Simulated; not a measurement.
# AlAs (honeycomb monolayer): G0W0 under other settings

Aim: change settings of a G0W0 run on AlAs (honeycomb monolayer) and see what moves.

Program: an electronic-structure code. Level of theory: G0W0 on PBE, plane waves, PAW; PAW set soft_1. Results are calculated unless marked as measured.

In doubt: GW ran without a cut-off Coulomb interaction for the vacuum (step 4), so the values of those runs are not to be relied on.

### Step 1. The structure

The cell holds 2 atoms: 1 Al and 1 As. Its edges and angles: a = 4.057 Å, b = 4.057 Å, c = 24.100 Å, α = 90.0°, β = 90.0°, γ = 120.0°. Vacuum lies along c.

The structure was relaxed with PBE. The runs that relaxed it are not among those shown. The Coulomb interaction is cut off across the vacuum.

### Step 2. The base run: 3×3×1 mesh, 309 empty bands, screening to 54 eV, PAW set soft_1 files

Now the one-shot GW correction: screening in the RPA, then the self-energy of the levels asked for. This step takes PAW set soft_1 files.

The input, input.yaml:

```yaml
crystal:
  lattice:
    - [4.0571401681, 0.0, 0.0]
    - [-2.0285700841, 3.5135864523, 0.0]
    - [0.0, 0.0, 24.1]
  atoms:
    - { symbol: Al, position: [0.3333333333, 0.6666666667, 0.4909460612] }
    - { symbol: As, position: [0.6666666667, 0.3333333333, 0.5090539388] }
  periodic: [true, true, false]
kpoints:
  mp_grid: { grid: [3, 3, 1] }
hamiltonian:
  xc: pbe
  pseudopotentials: { kind: paw, paw: { folder: soft_1 } }
scf:
  occupations: { method: fixed }
gw:
  n_empty_bands: 309
  ecut_chi: 54.0
  qp_bands: [v2, c2]
  qp_kpoints: band_edges
  screening: { model: contour_deformation }
```

Command:

```console
dft run input.yaml --threads 8 --pin off --max-ram 17510MiB --backend cpu --events-out ev --progress --plain --runs-dir out
```

Numbers of over 12 decimals in the logs are rounded to 6 here.

The program printed:

```text
Engine: dft, aarch64-unknown-linux-gnu
Pseudopotentials: kind: paw
Pseudopotential: Al, paw, valence charge 3, recommended cutoff 420 eV (normal), soft_1/Al.paw
Pseudopotential: As, paw, valence charge 15, recommended cutoff 420 eV (normal), soft_1/As.paw
Functional definition: PBE
  parameter kappa = 0.804
  parameter beta = 0.066725
  exchange = pbe_x(kappa = kappa, mu = beta*pi^2/3)
  correlation = pbe_c(beta = beta)
Crystal: 2 atoms, lattice volume = 343.548 Å³
Basis set: ecut = 420 eV, 6681 PW (Γ)
Bands: 13, of which v1, the nominal top of the filled ones, is band 9 counted from 1 (8 counted from 0)
Symmetry: 6 space group operations
Space group: P3m1 (ITA 156), of the structure as read, at distance tolerance 7.0e-5 Å
k-points: 3 of 9 (time reversal used)
Non-local potential: Al, projectors of the file, l = 0: 2, l = 1: 2, l = 2: 1
Non-local potential: As, projectors of the file, l = 0: 2, l = 1: 2, l = 2: 3, l = 3: 1
PAW form: soft (Blöchl's): semilocal exchange-correlation on the pseudo side does not see the compensation charge
PAW one-centre angular grid: Al, 110 points (default); XC on 64 Gauss nodes
PAW one-centre angular grid: As, 590 points (default); XC on 64 Gauss nodes
Initial density: superposition of atomic densities (neutral atoms: chi_scale 0, normalization atom)
Initial wavefunctions: pseudopotential atomic-orbital guess
Functional: x = pbe(κ = 0.804, μ = 0.219515), c = pbe(β = 0.066725)
SCF iter   1: F=—  HF=-5393.904655 eV  |F-HF|=—  |Δ(HF+E_count)|=         —  Δρ=1.66e-2  dr2=1.90e0  ethr=3.10e-3  ⟨swp⟩=6.3  Hψ=232  notcnv=0  defer=4
preconditioner: auto → none  [insulator: Δε(μ)=1.931 eV  Ē_g=9.346 eV  n_scr=12 (ndim 8)  ℏωp=5.7 eV  f_vac=0.769  ε∞_Penn≈1.4]
SCF iter   2: F=—  HF=-5393.548285 eV  |F-HF|=—  |Δ(HF+E_count)|=   3.56e-1  Δρ=8.08e-3  dr2=7.92e-1  ethr=3.10e-3  ⟨swp⟩=5.0  Hψ=116  notcnv=0  defer=6
SCF iter   3: F=—  HF=-5393.451599 eV  |F-HF|=—  |Δ(HF+E_count)|=   9.67e-2  Δρ=4.98e-3  dr2=3.11e-1  ethr=3.10e-3  ⟨swp⟩=3.7  Hψ=110  notcnv=0  defer=6
SCF iter   4: F=—  HF=-5393.401169 eV  |F-HF|=—  |Δ(HF+E_count)|=   5.04e-2  Δρ=2.54e-3  dr2=5.29e-2  ethr=1.73e-3  ⟨swp⟩=2.7  Hψ=59  notcnv=0  defer=4
SCF iter   5: F=—  HF=-5393.394252 eV  |F-HF|=—  |Δ(HF+E_count)|=   6.92e-3  Δρ=6.12e-4  dr2=1.61e-3  ethr=2.94e-4  ⟨swp⟩=3.3  Hψ=61  notcnv=0  defer=6
SCF iter   6: F=—  HF=-5393.394392 eV  |F-HF|=—  |Δ(HF+E_count)|=   1.40e-4  Δρ=1.33e-4  dr2=1.02e-4  ethr=8.96e-6  ⟨swp⟩=3.3  Hψ=82  notcnv=0  defer=6
SCF iter   7: F=—  HF=-5393.394400 eV  |F-HF|=—  |Δ(HF+E_count)|=   8.17e-6  Δρ=3.02e-5  dr2=1.85e-6  ethr=5.64e-7  ⟨swp⟩=2.0  Hψ=49  notcnv=0  defer=6
SCF iter   8: F=—  HF=-5393.394401 eV  |F-HF|=—  |Δ(HF+E_count)|=   1.08e-6  Δρ=7.77e-6  dr2=4.11e-7  ethr=1.03e-8  ⟨swp⟩=3.0  Hψ=78  notcnv=0  defer=5
SCF iter   9: F=-5393.394401 eV  HF=-5393.394401 eV  |F-HF|=8.88e-9  |Δ(HF+E_count)|=   1.16e-7  Δρ=1.16e-6  dr2=8.20e-9  ethr=5.56e-10  ⟨swp⟩=12.0  Hψ=243  notcnv=0
SCF 1 converged in 9 iterations: F = -5393.394401 eV  dr2 = 8.20e-9
[...]
NSCF: frozen V_eff on 3 k-points
G₀W₀ screening: q 1/3
[... further progress lines ...]
NSCF: frozen V_eff on 1 k-points
SCF converged after 9 iterations
Free energy (F): -5393.394401 eV
Harris-Foulkes:  -5393.394401 eV  (|F-HF|=8.88e-9)
Internal energy: -5393.394401 eV  (E = F + TS)
E sigma→0 (E₀):  -5393.394401 eV
Fermi energy:    -5.141269 eV
--- Per-component energies (eV) ---
  E_band       = -467.201125
  E_kinetic    = 118.927127
  E_local      = -13448.743231  (includes V_loc(G=0)·N_el)
  E_nonlocal   = -383.176813
  E_hartree    = 6731.390118
  E_xc         = -106.723545
  E_vxc        = -100.993615  (∫ρ·V_xc dr)
  E_paw        = -2482.974881  (= ΣΔE_a)
  E_vpaw       = -115.991415  (= ΣTr[D̂ρ^β])
  E_aug_tail   = -0.000008  (compensation charges beyond the density's cutoff)
  E_ewald      = 4177.906832
  E_smearing   = -0.000000  (= −TS)
  E_closure    = -0.000000  (closes the sum)
  Σ components = -5393.394401   (vs F -5393.394401, Δ=0.00e0)
--- Band table (eV) ---
  k-point 0: bands = [... 5 lower, -15.9861, -7.1875, -5.7116, -5.7116, -3.4572, -1.4426, -0.4442, -0.4442]
  k-point 1: bands = [... 5 lower, -15.2380, -9.4094, -6.5802, -6.0978, -2.7057, -1.9462, 0.1093, 1.0681]
  k-point 2: bands = [... 5 lower, -14.7068, -10.0852, -8.3456, -5.1413, -3.0149, -0.1391, 1.1099, 1.7921]
--- G₀W₀: contour deformation, 6 samples at zero and on the imaginary axis and 1 off it, 9 q-points, 309 empty bands' worth ---
  eigenvalues of the whole cell's RPA ε∞ on this k-mesh (on a slab, of 1 + 4πα/V) = 1.1240, 3.8621, 3.8621; static W/v taken at q = 0 is 0.502348
  gw.qp_kpoints: band_edges: 3 of 3 stored k-points solved, in 1 pass; an edge of the gap read off the rows below is read off those points alone
    ik  band        ε_KS         Σx   Σc(E_QP)       V_xc       Z   E_QP_lin       E_QP  E_QP is
     0     8     -5.7116   -16.4111     2.0456   -13.9051  0.7025    -6.1806    -6.1719  root
     0     9     -5.7116   -16.4111     2.0456   -13.9051  0.7025    -6.1806    -6.1719  root
     0    10     -3.4572    -7.5540    -3.6097   -11.7903  0.7170    -2.8141    -2.8306  root
     0    11     -1.4426    -3.1537    -2.5135    -5.8786  0.7687    -1.2294    -1.2312  root
     1     8     -6.5802   -16.0021     2.2253   -13.2737  0.6897    -7.0955    -7.0833  root
     1     9     -6.0978   -12.9715     1.7668   -10.6436  0.6815    -6.6766    -6.6588  root
     1    10     -2.7057    -6.3943    -3.6776   -10.5485  0.7087    -2.2193    -2.2291  root
     1    11     -1.9462    -5.3193    -3.5094    -9.1709  0.7061    -1.5987    -1.6041  root
     2     8     -8.3456   -14.8173     2.5874   -11.7057  0.6550    -8.8962    -8.8697  root
     2     9     -5.1413   -13.9351     1.5560   -11.8749  0.6981    -5.6561    -5.6455  root
     2    10     -3.0149    -5.0878    -3.4369    -8.8440  0.7067    -2.6916    -2.6957  root
     2    11     -0.1391    -3.1958    -3.4403    -6.8375  0.7172     0.0637     0.0623  root
```

Elapsed: 18 s, on 8 threads of Arm Neoverse V1, shared host; peak memory 2 GiB; 2 min of CPU time.

This step gave:

| Property | Result |
| --- | --- |
| bands summed | 318 |
| plane waves in the screening matrix | 335 |
| q-points in the mesh | 9 |
| G0W0 gap on the mesh | 2.815 eV |
| k of the valence top | 0.3333, 0.3333, 0 |
| k of the conduction bottom | 0, 0, 0 |
| starting gap on the mesh | 1.684 eV |
| Z at the valence top | 0.6981 |
| Z at the conduction bottom | 0.7170 |
| least direct G0W0 gap on the computed points | 2.950 eV |

The gap on the mesh goes from 1.68 eV to 2.81 eV, a correction of +1.13 eV. Between the two edge states, bare exchange in place of the xc potential would open the gap by 6.30 eV, and correlation takes back 5.17 eV.

### Step 3. Variant: taller cell

The cell differs from the one that the last finished run ended in (c 24.100 → 36.100 Å).

input.yaml, the sections that differ from step 2:

```yaml
crystal:
  lattice:
    - [4.0571401681, 0.0, 0.0]
    - [-2.0285700841, 3.5135864523, 0.0]
    - [0.0, 0.0, 36.1]
  atoms:
    - { symbol: Al, position: [0.3333333333, 0.6666666667, 0.4939556808] }
    - { symbol: As, position: [0.6666666667, 0.3333333333, 0.5060443192] }
  periodic: [true, true, false]
gw:
  n_empty_bands: 463
  ecut_chi: 54.0
  qp_bands: [v2, c2]
  qp_kpoints: band_edges
  screening: { model: contour_deformation }
# kpoints, hamiltonian, scf: as in step 2
```

The program printed:

```text
[...]
Crystal: 2 atoms, lattice volume = 514.610 Å³
Basis set: ecut = 420 eV, 10057 PW (Γ)
Bands: 13, of which v1, the nominal top of the filled ones, is band 9 counted from 1 (8 counted from 0)
[... 1 set-up line as in the run before ...]
[...]
k-points: 3 of 9 (time reversal used)
[...]
SCF iter   1: F=—  HF=-5393.904597 eV  |F-HF|=—  |Δ(HF+E_count)|=         —  Δρ=1.36e-2  dr2=1.90e0  ethr=3.10e-3  ⟨swp⟩=6.7  Hψ=257  notcnv=0  defer=3
[...]
SCF iter   9: F=-5393.394392 eV  HF=-5393.394392 eV  |F-HF|=1.97e-8  |Δ(HF+E_count)|=   3.58e-6  Δρ=4.25e-6  dr2=4.84e-8  ethr=5.56e-10  ⟨swp⟩=12.7  Hψ=338  notcnv=0
SCF 1 converged in 9 iterations: F = -5393.394392 eV  dr2 = 4.84e-8
[...]
NSCF: frozen V_eff on 3 k-points
G₀W₀ screening: q 1/3
[... further progress lines ...]
[...]
SCF converged after 9 iterations
Free energy (F): -5393.394392 eV
[...]
Internal energy: -5393.394392 eV  (E = F + TS)
E sigma→0 (E₀):  -5393.394392 eV
Fermi energy:    -5.141270 eV
[...]
--- Band table (eV) ---
  k-point 0: bands = [... 5 lower, -15.9861, -7.1875, -5.7116, -5.7116, -3.4572, -1.4425, -0.4442, -0.4442]
  k-point 1: bands = [... 5 lower, -15.2379, -9.4094, -6.5802, -6.0978, -2.7057, -1.9462, 0.1093, 1.0046]
  k-point 2: bands = [... 5 lower, -14.7068, -10.0852, -8.3456, -5.1413, -3.0149, -0.1391, 1.1099, 1.7922]
[...]
0     8     -5.7116   -16.4111     2.0436   -13.9051  0.7025    -6.1826    -6.1739  root
     0     9     -5.7116   -16.4111     2.0436   -13.9051  0.7025    -6.1826    -6.1739  root
     0    10     -3.4572    -7.5541    -3.6110   -11.7905  0.7170    -2.8154    -2.8318  root
     0    11     -1.4425    -3.1519    -2.5126    -5.8748  0.7688    -1.2305    -1.2322  root
     1     8     -6.5802   -16.0021     2.2236   -13.2737  0.6897    -7.0974    -7.0851  root
     1     9     -6.0978   -12.9715     1.7656   -10.6436  0.6815    -6.6780    -6.6600  root
     1    10     -2.7057    -6.3943    -3.6788   -10.5486  0.7087    -2.2205    -2.2303  root
     1    11     -1.9462    -5.3194    -3.5106    -9.1710  0.7061    -1.5998    -1.6052  root
     2     8     -8.3456   -14.8173     2.5862   -11.7057  0.6550    -8.8976    -8.8709  root
     2     9     -5.1413   -13.9351     1.5544   -11.8749  0.6981    -5.6578    -5.6471  root
     2    10     -3.0149    -5.0878    -3.4378    -8.8440  0.7067    -2.6925    -2.6966  root
     2    11     -0.1391    -3.1958    -3.4414    -6.8375  0.7172     0.0627     0.0613  root
```

It took 50 s on 8 threads; peak memory 4.3 GiB; 5.9 min of CPU time.

The G0W0 gap on the mesh is 2.815 eV.

Against the base:

| setting | base | variant |
| --- | --- | --- |
| empty bands | 309 | 463 |
| cell height (Å) | 24.1 | 36.1 |

```csv
quantity,variant,base
starting gap on the mesh,1.684,1.684
G0W0 gap on the mesh,2.815,2.815
least direct G0W0 gap on the computed points,2.950,2.950
Z at the valence top,0.698,0.698
Z at the conduction bottom,0.717,0.717
```

### Step 4. Variant: repeated sheets, Coulomb interaction not cut

The cell differs from the one that the last finished run ended in (c 36.100 → 24.500 Å).

input.yaml, the sections that differ from step 3:

```yaml
crystal:
  lattice:
    - [4.0571401681, 0.0, 0.0]
    - [-2.0285700841, 3.5135864523, 0.0]
    - [0.0, 0.0, 24.5]
  atoms:
    - { symbol: Al, position: [0.3333333333, 0.6666666667, 0.4910938806] }
    - { symbol: As, position: [0.6666666667, 0.3333333333, 0.5089061194] }
  periodic: [true, true, true]
gw:
  n_empty_bands: 314
  ecut_chi: 54.0
  qp_bands: [v2, c2]
  qp_kpoints: band_edges
  screening: { model: contour_deformation }
# kpoints, hamiltonian, scf: as in step 3
```

The program printed:

```text
[...]
Crystal: 2 atoms, lattice volume = 349.250 Å³
Basis set: ecut = 420 eV, 6825 PW (Γ)
Bands: 13, of which v1, the nominal top of the filled ones, is band 9 counted from 1 (8 counted from 0)
[... 1 set-up line as in the run before ...]
[...]
k-points: 3 of 9 (time reversal used)
[...]
SCF iter   1: F=—  HF=-5393.902233 eV  |F-HF|=—  |Δ(HF+E_count)|=         —  Δρ=1.64e-2  dr2=1.87e0  ethr=3.10e-3  ⟨swp⟩=5.3  Hψ=213  notcnv=0  defer=5
[...]
SCF iter   8: F=-5393.395440 eV  HF=-5393.395441 eV  |F-HF|=1.71e-8  |Δ(HF+E_count)|=   7.60e-7  Δρ=2.48e-6  dr2=3.54e-8  ethr=5.56e-10  ⟨swp⟩=8.7  Hψ=207  notcnv=0
SCF 1 converged in 8 iterations: F = -5393.395440 eV  dr2 = 3.54e-8
[...]
G₀W₀ screening: q 1/3
[... further progress lines ...]
[...]
SCF converged after 8 iterations
Free energy (F): -5393.395440 eV
[...]
Internal energy: -5393.395440 eV  (E = F + TS)
E sigma→0 (E₀):  -5393.395440 eV
Fermi energy:    -3.679491 eV
[...]
--- Band table (eV) ---
  k-point 0: bands = [... 5 lower, -14.5236, -5.7238, -4.2492, -4.2492, -1.9957, 0.0486, 1.0183, 1.0183]
  k-point 1: bands = [... 5 lower, -13.7754, -7.9470, -5.1179, -4.6351, -1.2424, -0.4788, 1.5879, 2.5552]
  k-point 2: bands = [... 5 lower, -13.2441, -8.6230, -6.8834, -3.6795, -1.5483, 1.3291, 2.5686, 3.2487]
[...]
bands read: the sum over 323 bands ends inside a degenerate multiplet in 1 slot, whose members it reads at an even weight; the widest, k=0: bands 323 to 324 (counted from 1) at 1/2 each
[...]
0     8     -4.2492   -16.4302     2.0932   -13.9051  0.7011    -4.6885    -4.6811  root
     0     9     -4.2492   -16.4302     2.0932   -13.9051  0.7011    -4.6885    -4.6811  root
     0    10     -1.9957    -7.5408    -3.6533   -11.7946  0.7155    -1.3806    -1.3952  root
     0    11      0.0486    -3.1742    -2.6142    -5.9880  0.7636     0.2498     0.2482  root
     1     8     -5.1179   -16.0225     2.2723   -13.2736  0.6884    -5.6051    -5.5945  root
     1     9     -4.6351   -13.0359     1.8324   -10.6454  0.6802    -5.2104    -5.1931  root
     1    10     -1.2424    -6.3839    -3.7199   -10.5501  0.7073    -0.7877    -0.7961  root
     1    11     -0.4788    -5.2994    -3.5602    -9.1818  0.7043    -0.1520    -0.1566  root
     2     8     -6.8834   -14.8410     2.6330   -11.7057  0.6538    -7.4097    -7.3858  root
     2     9     -3.6795   -13.9879     1.6187   -11.8752  0.6967    -4.1834    -4.1735  root
     2    10     -1.5483    -5.0611    -3.4856    -8.8447  0.7052    -1.2469    -1.2503  root
     2    11      1.3291    -3.1763    -3.4882    -6.8415  0.7151     1.5073     1.5062  root
```

It took 18 s on 8 threads; peak memory 2.1 GiB; 2 min of CPU time.

Against the base:

| setting | base | variant |
| --- | --- | --- |
| empty bands | 309 | 314 |
| cell height (Å) | 24.1 | 24.5 |
| Coulomb cut-off | across the vacuum | none |

```csv
quantity,variant,base
starting gap on the mesh,1.684,1.684
G0W0 gap on the mesh,2.778,2.815
least direct G0W0 gap on the computed points,2.923,2.950
Z at the valence top,0.697,0.698
Z at the conduction bottom,0.716,0.717
```

### Step 5. Outcome

```json
{
  "base": "2.81 eV, 18 s",
  "taller cell": "2.82 eV, 50 s",
  "repeated sheets, Coulomb interaction not cut": "2.78 eV, 18 s"
}
```

Taller cell: the gap moves by +0.0004 eV and the time by a factor of 2.8. The variant differs from the base in empty bands and cell height together, so the change can't be laid to one of them. Repeated sheets, Coulomb interaction not cut: the gap moves by −0.04 eV; such settings are too crude to quote. The variant differs from the base in empty bands, cell height and Coulomb cut-off together, so the change can't be laid to one of them. All runs here use a coarse mesh and modest cutoffs; they test settings and are not final values. The mesh in the plane is coarse for a sheet; gap and any exciton binding can still move on denser ones. The many-body steps are scalar-relativistic: spin-orbit coupling is not in them.

[Paths, hosts, dates, memory and timing lines, banners, echoed tables and standing remarks are left out of the program output.]

[Logs are printed without paths, hosts, clocks, repeated set-up lines and the standing remarks that a program may print on its own settings, such as how far it seeks lower states.]

[Runs of the session that timed out or met a known fault of the program may be left out.]

[Cells called generated may have been cut or substituted from an entry of the Crystallography Open Database or the Materials Project.]

[Hosts, paths, dates, database ids (printed as entryN), source tags and the programs' standing remarks are cut or masked in the printed files.]
